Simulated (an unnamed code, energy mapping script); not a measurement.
# GdP in the rock-salt structure: exchange couplings from total energies, part 3 of 3

Aim: the exchange couplings of GdP in the rock-salt structure from the energies of a few collinear orders, and the ordering temperature that they give.

r²SCAN with U = 3.9 eV on Gd f, ortho-atomic projectors; plane waves, U on orthogonalised atomic orbitals unless named otherwise, collinear spin, no spin–orbit coupling.

So far. Step 9 (Run 6 (uncompensated ++−; cell C, 6 atoms)): The run ends ferrimagnetic, 2.72 meV a magnetic atom below the parallel order of its cell (energies taken at zero occupation width, not the printed F). Step 10 (Parallel start in cell D (6 atoms)): The run ends ferromagnetic. For each magnetic atom its energy differs from the parallel run of the first cell by 0.15 meV, an error that one common reference would have brought in.

### Step 11. Uncompensated ++− start in cell D (6 atoms)

This order reverses 5.33 of the 12 neighbours at 4.06 Å, 1.33 of the 6 neighbours at 5.74 Å and 16 of the 24 neighbours at 7.03 Å, counted for an average magnetic atom.

Input file input.yaml:

```yaml
crystal:
  lattice:
    - [0.0, 2.871318687, 2.871318687]
    - [0.0, 2.871318687, -2.871318687]
    - [-8.613956061, -2.871318687, 0.0]
  atoms:
    - { symbol: Gd, position: [0.0, 0.0, 0.0], spin: 7.0 }
    - { symbol: Gd, position: [0.333333333, 0.333333333, 0.666666667], spin: 7.0 }
    - { symbol: Gd, position: [0.666666667, 0.666666667, 0.333333333], spin: -7.0 }
    - { symbol: P, position: [0.833333333, 0.833333333, 0.666666667] }
    - { symbol: P, position: [0.166666667, 0.166666667, 0.333333333] }
    - { symbol: P, position: [0.5, 0.5, 0.0] }
magnetization:
  spin_polarized: true
kpoints:
  mp_grid: { grid: [10, 10, 10] }
hamiltonian:
  xc: r2scan
  hubbard:
    sites:
      - { species: Gd, l: f, u_eff: 3.9 }
      - { site: 0, l: f, u_eff: 3.9, starting_ns: [{ spin: up, occupation_matrix: gd1_major }, { spin: down, occupation_matrix: gd1_minor }] }
      - { site: 1, l: f, u_eff: 3.9, starting_ns: [{ spin: up, occupation_matrix: gd1_major }, { spin: down, occupation_matrix: gd1_minor }] }
      - { site: 2, l: f, u_eff: 3.9, starting_ns: [{ spin: up, occupation_matrix: gd1_minor }, { spin: down, occupation_matrix: gd1_major }] }
    projectors: ortho-atomic
    occupation_matrices:
      gd1_major:
        matrix:
          - [0.998, 0.0, 0.0, 0.0, 0.0, 0.0, 0.0]
          - [0.0, 0.998, 0.0, 0.0, 0.0, 0.0, 0.0]
          - [0.0, 0.0, 0.998, 0.0, 0.0, 0.0, 0.0]
          - [0.0, 0.0, 0.0, 0.999, 0.0, 0.0, 0.0]
          - [0.0, 0.0, 0.0, 0.0, 0.999, 0.0, 0.0]
          - [0.0, 0.0, 0.0, 0.0, 0.0, 0.998, 0.0]
          - [0.0, 0.0, 0.0, 0.0, 0.0, 0.0, 0.998]
      gd1_minor:
        matrix:
          - [0.009, 0.0, 0.0, 0.0, 0.0, 0.0, 0.0]
          - [0.0, 0.005, 0.0, 0.0, 0.0, -0.003, 0.0]
          - [0.0, 0.0, 0.005, 0.0, 0.0, 0.0, 0.003]
          - [0.0, 0.0, 0.0, 0.003, 0.0, 0.0, 0.0]
          - [0.0, 0.0, 0.0, 0.0, 0.001, 0.0, 0.0]
          - [0.0, -0.003, 0.0, 0.0, 0.0, 0.007, 0.0]
          - [0.0, 0.0, 0.003, 0.0, 0.0, 0.0, 0.007]
scf:
  occupations: { method: fermi_dirac, width: 0.12 }
output:
  eigenvalues: true
```

The run is started by

```
dft run input.yaml --threads 4 --pin off --max-ram 8192MiB --backend cpu --events-out ev --progress --plain --runs-dir out
```

Numbers of over 12 decimals in the logs are rounded to 6 here.

The program printed:

```text
[...]
Crystal: 6 atoms, lattice volume = 142.035 Å³
Basis set: ecut = 500 eV, 3679 PW (Γ), exchange–correlation on 120×120×288 points (64 copies of the dense FFT grid, shifted against one another)
Bands: 54, of which v1, the nominal top of the filled ones, is band 35 counted from 1 (34 counted from 0)
Symmetry: 8 space group operations
k-points: 171 of 1000
[...]
k-point 1 ↑: bands = [... 31 lower, 10.3139, 10.3139, 10.4167, 10.4167, 10.7507, 11.1284, 11.1889, 11.2997, ... 15 higher]
  k-point 2 ↑: bands = [... 31 lower, 10.3336, 10.3336, 10.4357, 10.4357, 10.6253, 10.6773, 11.1487, 11.1487, ... 15 higher]
  k-point 170 ↓: bands = [... 31 lower, 10.7736, 12.5604, 13.0326, 14.6581, 14.6670, 14.9418, 14.9862, 14.9866, ... 15 higher]
Occupation matrices written to <dir>
[key lines of the parts left out:]
SCF converged after 17 iterations
Magnetization: 7.0034 μB (38.0017 up, 30.9983 down)
Free energy (F): -30326.592811 eV
Fermi energy:    11.001163 eV
```

Wall time 2.8 min (4 threads of Arm Neoverse V1, shared host); peak memory 3 GiB; 11 min of CPU time.

The run ends ferrimagnetic, 1.30 meV a magnetic atom below the parallel order of its cell (energies taken at zero occupation width, not the printed F).

### Step 12. From energies to couplings

Each energy difference is a sum of couplings weighted by the pairs that the order reverses. A few near shells are fitted to the differences by least squares. Energies are those extrapolated to zero occupation width, not the free energies F.

The orders side by side; each is measured from the parallel order in the same cell and on the same mesh:

```
                      order  atoms  energy (meV a magnetic atom)  moments (μB)  moments kept as typed  opposed neighbours at 4.06, 5.74, 7.03 Å
         parallel in cell A      4                          0.00          7.03                    yes                                   0, 0, 0
   compensated +− in cell A      4                         -7.62          7.06                    yes                                  6, 6, 12
         parallel in cell B      4                          0.00          7.03                    yes                                   0, 0, 0
   compensated +− in cell B      4                          0.32          7.04                    yes                                  8, 0, 16
         parallel in cell C      6                          0.00          7.03                    yes                                   0, 0, 0
uncompensated ++− in cell C      6                         -2.72  7.04 to 7.05                    yes                             6.67, 2.67, 8
         parallel in cell D      6                          0.00          7.03                    yes                                   0, 0, 0
uncompensated ++− in cell D      6                         -1.30  7.04 to 7.04                    yes                            5.33, 1.33, 16
```

The Heisenberg fit (each pair counts twice, positive J is ferromagnetic):

```
 pair  distance (Å)  neighbours  J (meV)
Gd–Gd          4.06          12   0.0560
Gd–Gd          5.74           6   -0.656
Gd–Gd          7.03          24  -0.0113
```

Adding the shell at 8.12 Å gives 0.038, -0.65, -0.0090 and 0.031 meV and a mean-field temperature of 33.2 K, an exact solve that tests nothing.

In mean field these couplings order at 30.5 K, at q = (0.50, 0.50, 0.50) in fractions of the conventional cell's reciprocal vectors, and give a Curie–Weiss temperature of -27.4 K.

### Step 13. Ordering temperature by Monte Carlo

Mean field ignores fluctuations and overstates the ordering temperature, so the model is also sampled. The heat capacity peaks where order sets in.

Classical unit spins with these couplings on 8×8×4 copies of a cell that holds the lowest order (512 spins), heat-bath sweeps, cooled from random directions, 1009 sweeps to settle and 3027 measured at each temperature, averaged over 4 runs.

```csv
T (K),order along the lowest pattern,net moment,heat capacity (k_B a spin)
3.66,0.45,0.01,1.05
6.25,0.39,0.01,1.07
10.1,0.38,0.01,1.16
12.7,0.38,0.02,1.27
15.3,0.32,0.02,1.39
19.2,0.28,0.02,1.68
21.8,0.22,0.02,1.85
24.4,0.17,0.03,1.27
27.0,0.12,0.03,0.72
30.9,0.09,0.03,0.39
33.5,0.08,0.03,0.30
```

The smoothed heat capacity peaks at 21.3 K. The order column follows one pattern alone; equivalent domains or another pattern share the rest.

### Step 14. Summary of results

| Property | Result |
| --- | --- |
| lowest order tried | compensated +− in cell A |
| largest fitted value, Gd–Gd at 5.74 Å | -0.656 meV |
| ordering temperature, mean field | 30.5 K |
| heat-capacity peak, Monte Carlo | 21.3 K |

What this shows: Of the orders tried, GdP in the rock-salt structure prefers the order “compensated +− in cell A” under r²SCAN+U (3.9 eV), with 6 of 12 neighbours at 4.06 Å, 6 of 6 neighbours at 5.74 Å and 12 of 24 neighbours at 7.03 Å opposed, and the heat capacity of the fitted model peaks near 21 K (Monte Carlo, classical spins). The largest fitted coupling is the Gd–Gd pair at 5.74 Å, antiferromagnetic at -0.66 meV. The orders also reverse pairs at 8.12 Å, which are not fitted, so the fitted values hold their part too. With 4 differences for 3 couplings the fit misses by 0.21 meV at most, a small part of the spread. In the fitted orders moments change by up to 0.32 % against the parallel run of the same cell, so their size stays put. Every order is gapless on its mesh at this level. In a metal exchange reaches farther, and a short model of fixed moments is less apt. Monte Carlo puts the peak at 0.70 of the mean-field temperature, since mean field leaves out fluctuations. In tests on simple cubic and body-centred models such peaks lay 5 to 6 % under the bulk value. On cooling, the order along the one computed pattern stays at or under 0.45: the model settles in an equivalent domain, a degenerate mixture or another order. The parallel order holds 7 μB a magnetic atom, spin 3.5; the common factor (S+1)/S would raise the classical 21.3 K to 27.4 K, a correction that often overshoots. The cell was built from a prototype and relaxed; a distortion that needs a larger cell, or another structure that the compound may prefer, is not captured.

[Logs and program files are shortened in this print: banners, set-up blocks, solver, clock and traceback lines can be left out without a mark of their own.]

[Logs are printed without paths, hosts, clocks, repeated set-up lines and the standing remarks that a program may print on its own settings, such as how far it seeks lower states.]

[Hosts, paths, dates, database ids (printed as entryN), source tags and the programs' standing remarks are cut or masked in the printed files.]

[Where a cell is said to come from a database of computed structures, the database is the Materials Project.]
